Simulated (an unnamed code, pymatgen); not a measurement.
## From a powder pattern to the unit cell

A single-phase powder gives the lines below with Co Kα (mean) X-rays, λ = 1.79026 Å. Its formula is Si2Ni2Bi. Its calculated density is 8.33 g/cm³.

Simulated with pymatgen: kinematic powder X-ray diffraction, neutral independent atoms without anomalous dispersion, Lorentz-polarisation factor of an unpolarised beam without monochromator; isotropic B of 0.27 Å² (Bi), 0.47 Å² (Ni) and 0.71 Å² (Si). Listed are lines of intensity 0.5 or more between 5° and 90°.

```tsv
2θ (°)	I
21.992	5.7
27.965	74.9
36.597	12.4
42.464	58.1
43.107	100.0
44.852	15.8
52.721	38.1
57.796	2.5
60.730	19.6
63.472	17.0
69.812	0.5
69.916	27.3
71.662	15.9
77.796	12.0
81.492	16.6
82.032	1.2
84.570	4.2
87.001	15.1
89.184	2.6
89.425	3.5
```

**Task.** Index the lines, give the cell and say what the absences tell of the space group.

The lines index on tetragonal axes, where 1/d² = (h² + k²)/a² + l²/c². Least squares over the listed lines gives 1/a² = 0.061513 and 1/c² = 0.011352 Å⁻².

```
2θ (°)  1/d² obs  hkl  1/d² calc
21.992   0.04541  002    0.04541
27.965   0.07286  101    0.07287
36.597   0.12303  110    0.12303
42.464   0.16368  103    0.16368
43.107   0.16844  112    0.16843
44.852   0.18163  004    0.18163
52.721   0.24605  200    0.24605
57.796   0.29146  202    0.29146
60.730   0.31892  211    0.31892
63.472   0.34531  105    0.34531
69.812   0.40867  006    0.40867
69.916   0.40973  213    0.40973
71.662   0.42769  204    0.42768
77.796   0.49211  220    0.49211
81.492   0.53170  116    0.53170
82.032   0.53752  222    0.53751
84.570   0.56497  301    0.56497
87.001   0.59137  215    0.59137
89.184   0.61513  310    0.61513
89.425   0.61776  107    0.61776
```

Cell: a = 4.0320 Å, c = 9.3857 Å; volume 152.6 Å³.

All indices obey h+k+l=2n, so the lattice is body-centred (I). The space group sets no further condition on zones or rows. Absences alone leave I4, I-4, I4/m, I422, I4mm, I-4m2, I-42m and I4/mmm; intensities must choose among them.

Z = ρV/(1.6605 M) = 8.33 × 152.6/(1.6605 × 382.54) = 2.00, so Z = 2.

The pattern was computed from this structure, Si₂Ni₂Bi, I4/mmm (no. 139):

| site | atom | x | y | z |
| --- | --- | --- | --- | --- |
| 2a | Bi | 0 | 0 | 0 |
| 4d | Ni | 1/2 | 0 | 1/4 |
| 4e | Si | 1/2 | 1/2 | 0.1287 |

A made-up structure: cell and coordinates come from a PBEsol relaxation of a made-up starting structure.

Measured cost of the runs behind these results (Si2Ni2Bi), all on 4 threads of Intel Xeon Platinum 8488C (Sapphire Rapids), shared host:

| program | run | level | atoms | k-mesh | cutoff | wall time |
| --- | --- | --- | --- | --- | --- | --- |
| pymatgen | X-ray powder pattern | – | – | – | – | 1.3 s |
| unnamed code | cell relaxation | PBEsol, spin-polarised | 5 | 10×10×10 | 420 eV | 48 s |

[Logs are printed without paths, hosts, clocks, repeated set-up lines and the standing remarks that a program may print on its own settings, such as how far it seeks lower states.]

[A formula made up here can match a known compound.]
